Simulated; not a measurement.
# linear Ge chain: one chain at several levels of theory

How many channels does the linear Ge chain carry, and how sure is the answer?

Method: DFT PBE, plane waves, PAW; relaxation of a chain's period, in the first sound run; inputs show where later runs differ.

### 1. Starting point

The cell holds 1 atom: 1 Ge. Cell: a = 7.500 Å, b = 7.500 Å, c = 2.232 Å, α = 90.0°, β = 90.0°, γ = 90.0°. Vacuum lies along a and b. The structure's axis is c.

### 2. Relaxation of atoms and period, level PBE, cutoff 420 eV

Band widths follow the bond lengths, so the chain is relaxed first. The atoms and the third cell vector are free; the box across stays fixed as vacuum. Moments are seeded so that a magnetic state can form if it lies lower. A Fermi-Dirac smearing is set since the result may be a metal. The pressure printed is a third of the stress's trace over the whole box, vacuum included; only the stress along the axis is relaxed.

Input file input.yaml:

```yaml
crystal:
  lattice:
    - [7.5, 0.0, 0.0]
    - [0.0, 7.5, 0.0]
    - [0.0, 0.0, 2.232]
  atoms:
    - { symbol: Ge, position: [0.5, 0.5, 0.0], spin: 0.3 }
magnetization:
  spin_polarized: true
kpoints:
  mp_grid: { grid: [1, 1, 36] }
scf:
  occupations: { method: fermi_dirac, width: 0.05 }
hamiltonian:
  xc: pbe
relax:
  cell: { fix: [a, b, alpha, beta, gamma] }
  max_steps: 60
```

Run with:

```bash
> dft run input.yaml --threads 4 --pin off --max-ram 8192MiB --backend cpu --events-out ev --progress --plain --runs-dir out
```

Numbers of over 12 decimals in the logs are rounded to 6 here.

The log of the run:

```text
Engine: dft, aarch64-unknown-linux-gnu
Pseudopotentials: kind: paw
Pseudopotential: Ge, paw, valence charge 14, recommended cutoff 420 eV (normal), Ge.paw
Functional definition: PBE
  parameter kappa = 0.804
  parameter beta = 0.066725
  exchange = pbe_x(kappa = kappa, mu = beta*pi^2/3)
  correlation = pbe_c(beta = beta)
Crystal: 1 atoms, lattice volume = 125.550 Å³
Basis set: ecut = 420 eV, 2463 PW (Γ), exchange–correlation on 108×108×30 points (8 copies of the dense FFT grid, shifted against one another)
Bands: 12, of which v1, the nominal top of the filled ones, is band 7 counted from 1 (6 counted from 0)
Symmetry: 16 space group operations
Space group: P4/mmm (ITA 123), of the structure as read, at distance tolerance 5.0e-5 Å
Magnetic group: BNS 123.339 (UNI 999), of the structure as read, at distance tolerance 5.0e-5 Å
k-points: 19 of 36
Non-local potential: Ge, projectors of the file, l = 0: 2, l = 1: 2, l = 2: 3, l = 3: 1
PAW form: soft (Blöchl's): semilocal exchange-correlation on the pseudo side does not see the compensation charge
PAW one-centre angular grid: Ge, 590 points (default); XC on 64 Gauss nodes
Initial density: superposition of atomic densities (neutral atoms: chi_scale 0, normalization atom)
Starting moments: Σ|m| = 0.3 μB on 1 of 1 site
Initial wavefunctions: pseudopotential atomic-orbital guess
Functional: x = pbe(κ = 0.804, μ = 0.219515), c = pbe(β = 0.066725)
iter 1 solved again at ethr=1.69e-3 eV; its pass at ethr=3.10e-3 eV (dr2=2.36e-1 eV) is discarded
SCF iter   1: F=—  HF=-4293.416451 eV  |F-HF|=—  |Δ(HF+E_count)|=         —  Δρ=1.36e-2 (↑1.34e-2 ↓1.36e-2)  dr2=2.40e-1  dr2_m=1.74e-1  M=0.038 μB ∫|m|=0.038 μB  β_m=0.30  ethr=1.69e-3  ⟨swp⟩=1.0  Hψ=3553  notcnv=0
preconditioner: auto → Resta (q_TF=auto, 1.893 Å⁻¹)  ε∞=1.4  [insulator: Δε(μ)=0.273 eV  Ē_g=10.599 eV  σ=0.050 eV  W_gap=0.64  n_scr=20 (ndim 8)  ℏωp=6.6 eV  f_vac=0.652  D(μ)=0.84/eV (n_scr^D=4)  ε∞_Penn≈1.4  vacuum switching on, ρ_ref=8.1e-3 e/Å³]
spin=Collinear: Resta preconditioning applied to the charge; magnetization (m = ρ↑ − ρ↓) channel mixes plain (no charge-response kernel on spin).
SCF iter   2: F=—  HF=-4293.368333 eV  |F-HF|=—  |Δ(HF+E_count)|=   4.81e-2  Δρ=9.49e-3 (↑9.30e-3 ↓9.49e-3)  dr2=9.28e-2  dr2_m=8.71e-2  M=0.035 μB ∫|m|=0.035 μB  β_m=0.30  ethr=1.69e-3  ⟨swp⟩=2.0  Hψ=616  notcnv=0
SCF iter   3: F=—  HF=-4293.342509 eV  |F-HF|=—  |Δ(HF+E_count)|=   2.58e-2  Δρ=6.38e-3 (↑6.01e-3 ↓6.38e-3)  dr2=2.26e-3  dr2_m=4.34e-2  M=0.027 μB ∫|m|=0.027 μB  β_m=0.30  ethr=6.63e-4  ⟨swp⟩=2.6  Hψ=805  notcnv=0
SCF iter   4: F=—  HF=-4293.344402 eV  |F-HF|=—  |Δ(HF+E_count)|=   1.89e-3  Δρ=4.51e-3 (↑4.19e-3 ↓4.51e-3)  dr2=5.27e-4  dr2_m=2.16e-2  M=0.022 μB ∫|m|=0.022 μB  β_m=0.30  ethr=1.61e-5  ⟨swp⟩=2.0  Hψ=719  notcnv=0  defer=2
SCF iter   5: F=—  HF=-4293.345379 eV  |F-HF|=—  |Δ(HF+E_count)|=   9.77e-4  Δρ=3.12e-3 (↑2.99e-3 ↓3.12e-3)  dr2=2.08e-5  dr2_m=1.07e-2  M=0.018 μB ∫|m|=0.018 μB  β_m=0.30  ethr=3.76e-6  ⟨swp⟩=2.6  Hψ=685  notcnv=0  defer=2
SCF iter   6: F=—  HF=-4293.345903 eV  |F-HF|=—  |Δ(HF+E_count)|=   5.24e-4  Δρ=2.16e-3 (↑2.16e-3 ↓2.16e-3)  dr2=1.25e-6  dr2_m=5.35e-3  M=0.014 μB ∫|m|=0.014 μB  β_m=0.30  ethr=1.49e-7  ⟨swp⟩=2.2  Hψ=765  notcnv=0  defer=2
SCF iter   7: F=—  HF=-4293.346187 eV  |F-HF|=—  |Δ(HF+E_count)|=   2.84e-4  Δρ=1.52e-3 (↑1.52e-3 ↓1.52e-3)  dr2=2.89e-7  dr2_m=2.67e-3  M=0.012 μB ∫|m|=0.012 μB  β_m=0.30  ethr=8.96e-9  ⟨swp⟩=2.0  Hψ=786  notcnv=0  defer=2
Mixer restart at iter 7: flushing history
spin-set hold released at iteration 7 (site moments contracting): the magnetisation degrees of freedom join the quasi-Newton model from the next iteration; the mixer history was flushed
SCF iter   8: F=—  HF=-4293.346341 eV  |F-HF|=—  |Δ(HF+E_count)|=   1.54e-4  Δρ=1.08e-3 (↑1.07e-3 ↓1.08e-3)  dr2=1.68e-7  dr2_m=1.33e-3  M=0.009 μB ∫|m|=0.010 μB  β_m=0.65  ethr=2.06e-9  ⟨swp⟩=2.2  Hψ=737  notcnv=0  defer=2
SCF iter   9: F=—  HF=-4293.346535 eV  |F-HF|=—  |Δ(HF+E_count)|=   1.94e-4  Δρ=5.42e-5 (↑5.30e-5 ↓5.42e-5)  dr2=5.84e-8  dr2_m=3.29e-6  M=0.002 μB ∫|m|=0.003 μB  β_m=0.82  ethr=1.20e-9  ⟨swp⟩=3.1  Hψ=807  notcnv=0  defer=2
SCF iter  10: F=—  HF=-4293.346541 eV  |F-HF|=—  |Δ(HF+E_count)|=   6.55e-6  Δρ=2.64e-5 (↑2.64e-5 ↓2.50e-5)  dr2=4.49e-8  dr2_m=7.46e-7  M=0.001 μB ∫|m|=0.001 μB  β_m=0.91  ethr=4.17e-10  ⟨swp⟩=4.6  Hψ=1366  notcnv=0
SCF iter  11: F=—  HF=-4293.346543 eV  |F-HF|=—  |Δ(HF+E_count)|=   1.72e-6  Δρ=9.78e-6 (↑8.35e-6 ↓9.78e-6)  dr2=1.92e-7  dr2_m=3.58e-8  M=0.000 μB ∫|m|=0.000 μB  β_m=0.72  ethr=3.21e-10  ⟨swp⟩=4.4  Hψ=1400  notcnv=0
SCF iter  12: F=—  HF=-4293.346543 eV  |F-HF|=—  |Δ(HF+E_count)|=   2.06e-7  Δρ=1.89e-6 (↑1.89e-6 ↓1.88e-6)  dr2=1.78e-10  dr2_m=4.04e-9  M=0.000 μB ∫|m|=0.000 μB  β_m=0.86  ethr=3.21e-10  ⟨swp⟩=2.2  Hψ=1600  notcnv=0
SCF iter  13: F=-4293.346543 eV  HF=-4293.346543 eV  |F-HF|=5.46e-12  |Δ(HF+E_count)|=   9.51e-9  Δρ=5.76e-8 (↑2.29e-8 ↓5.76e-8)  dr2=3.60e-12  dr2_m=1.58e-12  M=0.000 μB ∫|m|=0.000 μB  ethr=1.27e-12  ⟨swp⟩=3.2  Hψ=1058  notcnv=0
WARN: the starting moments were not kept: the SCF closed with an absolute magnetisation of 8.9e-7 μB, where they sum to 0.3 μB in size (1 site). That is at most 0.1 of that sum. Measured as dr2_m measures the in/out step, that magnetisation stands 2.3e-13 eV from none, at or under the dr2_threshold of 1.0e-7 eV: it is no larger than a step whose dr2_m would equal this threshold. The system may hold no moment; this SC [...]
SCF 1 converged in 13 iterations: F = -4293.346543 eV  dr2 = 3.60e-12
  greatest PAW one-centre occupation: 0.998 electrons in one spin orbital (limit 2), on the Ge atom at site 0 (counted from 0), in its partial waves of l = 2
relax step   1: F+E_penalty+E_count = -4293.34654263 eV  Δ(F+E_penalty+E_count) = +0.000e0 eV  max|allowed force component| = 0.000e0 eV/Å  Δτ_max = 0.0000 Å  P = +1.355 GPa  Ω = 125.550 Å³  fix = [a, b, alpha, beta, gamma]  reactions: a +0.172, b +0.172 GPa  (13 SCF iters, dr2 threshold 1.00e-7 eV, accepted)
Crystal: 1 atoms, lattice volume = 129.004 Å³
Basis set: ecut = 420 eV, 2511 PW (Γ), exchange–correlation on 108×108×30 points (8 copies of the dense FFT grid, shifted against one another)
Initial density: handed on by an earlier stage of this run
Starting moments: Σ|m| = 0.3 μB on 1 of 1 site; this step starts from the density that it was given
Initial wavefunctions: those handed on with the density
iter 1 solved again at ethr=5.31e-6 eV; its pass at ethr=3.10e-3 eV (dr2=7.43e-4 eV) is discarded
[...]
Basis set: ecut = 420 eV, 2583 PW (Γ), exchange–correlation on 108×108×32 points (8 copies of the dense FFT grid, shifted against one another)
Initial wavefunctions: pseudopotential atomic-orbital guess (no wavefunctions were taken with the density)
iter 1 solved again at ethr=1.05e-6 eV; its pass at ethr=3.10e-3 eV (dr2=1.47e-4 eV) is discarded
SCF iter   1: F=—  HF=-4293.415525 eV  |F-HF|=—  |Δ(HF+E_count)|=         —  Δρ=3.51e-4 (↑3.51e-4 ↓3.51e-4)  dr2=2.73e-5  dr2_m=6.44e-12  M=0.000 μB ∫|m|=0.000 μB  β_m=0.30  ethr=1.05e-6  ⟨swp⟩=2.8  Hψ=3834  notcnv=0
preconditioner: auto → Resta (q_TF=auto, 1.876 Å⁻¹)  ε∞=1.4  [insulator: Δε(μ)=0.318 eV  Ē_g=9.708 eV  σ=0.050 eV  W_gap=0.74  n_scr=20 (ndim 8)  ℏωp=6.5 eV  f_vac=0.674  D(μ)=0.88/eV (n_scr^D=4)  ε∞_Penn≈1.4  vacuum switching on, ρ_ref=6.8e-3 e/Å³]
spin=Collinear: Resta preconditioning applied to the charge; magnetization (m = ρ↑ − ρ↓) channel mixes plain (no charge-response kernel on spin).
SCF iter   2: F=—  HF=-4293.423540 eV  |F-HF|=—  |Δ(HF+E_count)|=   8.01e-3  Δρ=2.45e-4 (↑2.45e-4 ↓2.45e-4)  dr2=7.46e-6  dr2_m=4.32e-12  M=0.000 μB ∫|m|=0.000 μB  β_m=0.43  ethr=1.95e-7  ⟨swp⟩=2.1  Hψ=718  notcnv=0
SCF iter   3: F=—  HF=-4293.433364 eV  |F-HF|=—  |Δ(HF+E_count)|=   9.82e-3  Δρ=1.00e-4 (↑1.00e-4 ↓1.00e-4)  dr2=2.87e-6  dr2_m=1.87e-12  M=0.000 μB ∫|m|=0.000 μB  β_m=0.72  ethr=5.33e-8  ⟨swp⟩=2.4  Hψ=754  notcnv=0
SCF iter   4: F=—  HF=-4293.436232 eV  |F-HF|=—  |Δ(HF+E_count)|=   2.87e-3  Δρ=2.38e-5 (↑2.38e-5 ↓2.38e-5)  dr2=2.78e-7  dr2_m=4.23e-13  M=0.000 μB ∫|m|=0.000 μB  β_m=0.67  ethr=2.05e-8  ⟨swp⟩=3.2  Hψ=942  notcnv=0
SCF iter   5: F=—  HF=-4293.436366 eV  |F-HF|=—  |Δ(HF+E_count)|=   1.34e-4  Δρ=3.64e-6 (↑3.64e-6 ↓3.64e-6)  dr2=1.86e-8  dr2_m=1.28e-13  M=0.000 μB ∫|m|=0.000 μB  β_m=0.62  ethr=1.99e-9  ⟨swp⟩=2.2  Hψ=737  notcnv=0
SCF iter   6: F=—  HF=-4293.436366 eV  |F-HF|=—  |Δ(HF+E_count)|=   4.82e-8  Δρ=8.51e-7 (↑8.51e-7 ↓8.47e-7)  dr2=6.07e-9  dr2_m=6.37e-14  M=0.000 μB ∫|m|=0.000 μB  β_m=0.81  ethr=1.33e-10  ⟨swp⟩=2.9  Hψ=741  notcnv=0
SCF iter   7: F=—  HF=-4293.436366 eV  |F-HF|=—  |Δ(HF+E_count)|=   3.77e-7  Δρ=7.85e-8 (↑7.85e-8 ↓7.69e-8)  dr2=7.31e-11  dr2_m=9.20e-15  M=0.000 μB ∫|m|=0.000 μB  β_m=0.86  ethr=4.34e-11  ⟨swp⟩=2.0  Hψ=540  notcnv=0
SCF iter   8: F=—  HF=-4293.436718 eV  |F-HF|=—  |Δ(HF+E_count)|=   3.52e-4  Δρ=1.34e-6 (↑1.34e-6 ↓1.34e-6)  dr2=2.90e-8  dr2_m=2.42e-15  M=0.000 μB ∫|m|=0.000 μB  β_m=0.86  ethr=1.00e-12  ⟨swp⟩=8.8  Hψ=2168  notcnv=0
SCF iter   9: F=—  HF=-4293.436718 eV  |F-HF|=—  |Δ(HF+E_count)|=   1.00e-9  Δρ=1.32e-6 (↑1.32e-6 ↓1.32e-6)  dr2=2.82e-8  dr2_m=2.36e-15  M=0.000 μB ∫|m|=0.000 μB  β_m=0.62  ethr=1.00e-12  ⟨swp⟩=2.0  Hψ=554  notcnv=0
SCF iter  10: F=—  HF=-4293.436718 eV  |F-HF|=—  |Δ(HF+E_count)|=   2.43e-8  Δρ=1.75e-6 (↑1.75e-6 ↓1.74e-6)  dr2=4.86e-8  dr2_m=3.91e-15  M=0.000 μB ∫|m|=0.000 μB  β_m=0.42  ethr=1.00e-12  ⟨swp⟩=3.1  Hψ=832  notcnv=0
SCF iter  11: F=—  HF=-4293.436718 eV  |F-HF|=—  |Δ(HF+E_count)|=   4.12e-8  Δρ=6.45e-7 (↑6.45e-7 ↓6.43e-7)  dr2=7.04e-9  dr2_m=2.00e-15  M=0.000 μB ∫|m|=0.000 μB  β_m=0.71  ethr=1.00e-12  ⟨swp⟩=3.0  Hψ=814  notcnv=0
SCF iter  12: F=—  HF=-4293.436718 eV  |F-HF|=—  |Δ(HF+E_count)|=   3.15e-9  Δρ=7.06e-7 (↑7.06e-7 ↓7.05e-7)  dr2=8.22e-9  dr2_m=1.89e-15  M=0.000 μB ∫|m|=0.000 μB  β_m=0.78  ethr=1.00e-12  ⟨swp⟩=2.0  Hψ=534  notcnv=0
SCF iter  13: F=—  HF=-4293.436718 eV  |F-HF|=—  |Δ(HF+E_count)|=   8.78e-9  Δρ=5.39e-8 (↑5.39e-8 ↓5.33e-8)  dr2=4.58e-11  dr2_m=3.30e-16  M=0.000 μB ∫|m|=0.000 μB  β_m=0.89  ethr=1.00e-12  ⟨swp⟩=3.0  Hψ=808  notcnv=0
SCF iter  14: F=—  HF=-4293.436718 eV  |F-HF|=—  |Δ(HF+E_count)|=  4.37e-11  Δρ=7.76e-8 (↑7.74e-8 ↓7.76e-8)  dr2=9.70e-11  dr2_m=3.65e-17  M=0.000 μB ∫|m|=0.000 μB  β_m=0.76  ethr=1.00e-12  ⟨swp⟩=2.0  Hψ=538  notcnv=0
SCF iter  15: F=—  HF=-4293.436718 eV  |F-HF|=—  |Δ(HF+E_count)|=  5.37e-11  Δρ=5.13e-8 (↑5.11e-8 ↓5.13e-8)  dr2=4.28e-11  dr2_m=1.55e-17  M=0.000 μB ∫|m|=0.000 μB  β_m=0.57  ethr=1.00e-12  ⟨swp⟩=1.0  Hψ=456  notcnv=0
SCF iter  16: F=-4293.436718 eV  HF=-4293.436718 eV  |F-HF|=9.09e-13  |Δ(HF+E_count)|=  4.55e-11  Δρ=6.86e-9 (↑6.73e-9 ↓6.86e-9)  dr2=7.29e-13  dr2_m=1.83e-17  M=0.000 μB ∫|m|=0.000 μB  ethr=1.00e-12  ⟨swp⟩=4.2  Hψ=1686  notcnv=0
the starting moments were not kept: the SCF closed with an absolute magnetisation of 1.2e-8 μB, where they sum to 0.3 μB in size (1 site). That is at most 0.1 of that sum. Measured as dr2_m measures the in/out step, that magnetisation stands 1.3e-17 eV from none, at or under the dr2_threshold of 1.0e-11 eV: it is no larger than a step whose dr2_m would equal this threshold.
The SCF converged. Along the directions that its mixing steps explored, a Ritz value of the dielectric operator 1 − χ₀K read negative at each of the last 4 readings (its real part and the size of its imaginary part sum to between -24 and -14).
SCF 6 converged in 16 iterations: F = -4293.436718 eV  dr2 = 7.29e-13
relax step   6: F+E_penalty+E_count = -4293.43671837 eV  Δ(F+E_penalty+E_count) = -3.362e-4 eV  max|allowed force component| = 0.000e0 eV/Å  Δτ_max = 0.0000 Å  P = +0.128 GPa  Ω = 132.516 Å³  fix = [a, b, alpha, beta, gamma]  reactions: a +0.176, b +0.176 GPa  stress off target by 3.28e-2 GPa on what of the cell is left free  SCF on the basis re-selected at this cell (its energy is not comparable with the rows above)  (16 SCF iters)
basis re-selected at this cell: Δ(F+E_penalty+E_count) = -3.362e-4 eV, ΔP = +0.004 GPa vs the last step (what re-selecting the basis moved, of the pressure what is left beyond the Pulay correction that the steps carried, after the strain that the cell walked since its last selection, with what the two solves' SCF thresholds leave and, on support functions, any second-order correction that the steps lacked; it is no measure of the basis error at this ecutwfc). The dense FFT grid was sized anew with the basis: this SCF ran on 54×54×16 points, the steps before it on 54×54×15, so part of this shift can come from that change (see relax.cell in the input reference). [rest of the remark cut]
SCF converged after 16 iterations
Magnetization: 0.0000 μB (7.0000 up, 7.0000 down)
Absolute magnetization: 0.0000 μB (∫|ρ↑−ρ↓|, with the PAW one-centre terms)
Spin contamination: 0.0000 ħ² per cell (⟨S²⟩ above its minimum at these occupations)
Per-site moments (μB) at R_I (Å): [(2.6741389475703217e-9, 0.971784)]
Free energy (F): -4293.436718 eV
Harris-Foulkes:  -4293.436718 eV  (|F-HF|=9.09e-13)
Internal energy: -4293.429772 eV  (E = F + TS)
E sigma→0 (E₀):  -4293.433245 eV
Entropy (-TS):   -0.006946 eV (-6.946 meV/atom)
Fermi energy:    -2.628104 eV
--- Per-component energies (eV) ---
  E_band       = -297.822720
  E_kinetic    = 109.034562
  E_local      = -4358.501713  (includes V_loc(G=0)·N_el)
  E_nonlocal   = 415.518704
  E_hartree    = 1952.650167
  E_xc         = -73.903564
  E_vxc        = -62.124549  (∫ρ·V_xc dr)
  E_paw        = -2016.611124  (= ΣΔE_a)
  E_vpaw       = -307.050288  (= ΣTr[D̂ρ^β])
  E_aug_tail   = 0.000287  (compensation charges beyond the density's cutoff)
  E_ewald      = -321.617090
  E_smearing   = -0.006946  (= −TS)
  E_closure    = -0.000000  (closes the sum)
  Σ components = -4293.436718   (vs F -4293.436718, Δ=0.00e0)
--- Forces (eV/Å), atoms counted from 1 ---
  atom   1  Ge     0.00000000     0.00000000     0.00000000
  max |Σ_I F_I| component: 1.01e-28 eV/Å
--- Stress (GPa, compression-positive) ---
        0.175700       0.000000       0.000000
        0.000000       0.175700       0.000000
        0.000000       0.000000       0.032803
  P = ⅓ Tr σ = 0.1281 GPa (1.281 kbar)
--- Relaxed structure (5 steps of the walk, 5 accepted, 1 SCFs on fresh bases) ---
  F+E_penalty+E_count = -4293.43671837 eV   max|allowed force component| = 0.000e0 eV/Å   (the final SCF, on the basis selected at the relaxed cell)
  cell:  # Å, volume = 132.5159 Å³
    - [7.5, 0.0, 0.0]
    - [0.0, 7.5, 0.0]
    - [0.0, 0.0, 2.355839]
  atoms:
    - { symbol: Ge, position: [0.5, 0.5, 0.0] }
```

Elapsed: 7.8 s, on 4 threads of Arm Neoverse V1, shared host; peak memory 0.39 GiB.

The steps of the relaxation:

```tsv
step	energy less that of the first step (eV)	largest force component (eV/Å)	pressure (GPa)	volume (Å³)
1	0.0000	0.0000	1.35	125.55
2	-0.0663	0.0000	0.86	129.00
3	-0.0862	0.0000	-0.10	134.14
4	-0.0895	0.0000	0.04	132.99
5	-0.0898	0.0000	0.12	132.52
6*	-0.0902	0.0000	0.13	132.52
```

Relaxation steps marked * repeat the geometry before them on a plane-wave basis chosen anew for their cell, so energy and pressure can jump there.

```tsv
cell as run	before	after	change
c (Å)	2.232	2.356	+5.5 %
```

The relaxed structure:

```xyz
1
Lattice="7.5000 0.0000 0.0000 0.0000 7.5000 0.0000 0.0000 0.0000 2.3558" Properties=species:S:1:pos:R:3
Ge    3.7500    3.7500    0.0000
```

Numbers from this step:

```
energy at zero smearing    : -4293.4332 eV
cell length along the wire : 2.356 Å
```

The cell's length comes to 2.356 Å with no moment.

[end of part 1 of 4]

[Logs are printed without paths, hosts, clocks, repeated set-up lines and the standing remarks that a program may print on its own settings, such as how far it seeks lower states.]

[Hosts, paths, dates, database ids (printed as entryN), source tags and the programs' standing remarks are cut or masked in the printed files.]
